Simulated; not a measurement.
Records of electronic-structure calculations.

```xyz
24
Lattice="2.761 0.000 0.000 -1.380 2.391 0.000 0.000 0.000 68.550" Properties=species:S:1:pos:R:3 subject="Re(0001) + 2 layers Au(111) / 5.0 Å vacuum / Re(0001): current against voltage" method="plane-wave DFT, PBE, PAW files; density and current solved under bias between two reservoirs (Landauer), atoms on ideal sites; PAW set soft_1 (and 1 further level or step)" program="unnamed code" settings_of_one_run="cutoff 420 eV, 8×8×1 k-mesh, Fermi-Dirac occupations, smearing width 0.1 eV, lead face Re(0001), overlayer Au(111), overlayer layers 2, gap 5 A, plane to plane, PAW set soft 1" cost="1 run, 17 min in all on 4 threads of Arm Neoverse V2, shared host (the runs of this entry)" notes="The program’s warnings: xc potential rough in thin density. Spin-orbit coupling is left out, which matters for Au and Re." conductance_at_0_v="3.9e13 S/m²" current_density_at_minus_1_v="-6.59e13 A/m²" current_density_at_minus_0p5_v="-2.15e13 A/m²" current_density_at_0p5_v="1.70e13 A/m²" current_density_at_1_v="4.10e13 A/m²" voltage_drop_at_1_v="0.944 V"
Re    0.000    1.594    7.000
Re    1.380    0.797    9.229
Re    0.000    1.594   11.458
Re    1.380    0.797   13.687
Re    0.000    1.594   15.916
Re    1.380    0.797   18.145
Re    0.000    1.594   20.375
Re    1.380    0.797   22.604
Re    0.000    1.594   24.833
Re    1.380    0.797   27.062
Re    0.000    1.594   29.291
Au    1.380    0.797   31.690
Au    0.000    0.000   34.259
Re    0.000    1.594   39.259
Re    1.380    0.797   41.488
Re    0.000    1.594   43.717
Re    1.380    0.797   45.946
Re    0.000    1.594   48.175
Re    1.380    0.797   50.405
Re    0.000    1.594   52.634
Re    1.380    0.797   54.863
Re    0.000    1.594   57.092
Re    1.380    0.797   59.321
Re    0.000    1.594   61.550
```

[Logs are printed without paths, hosts, clocks, repeated set-up lines and the standing remarks that a program may print on its own settings, such as how far it seeks lower states.]

[Hosts, paths, dates, database ids (printed as entryN), source tags and the programs' standing remarks are cut or masked in the printed files.]
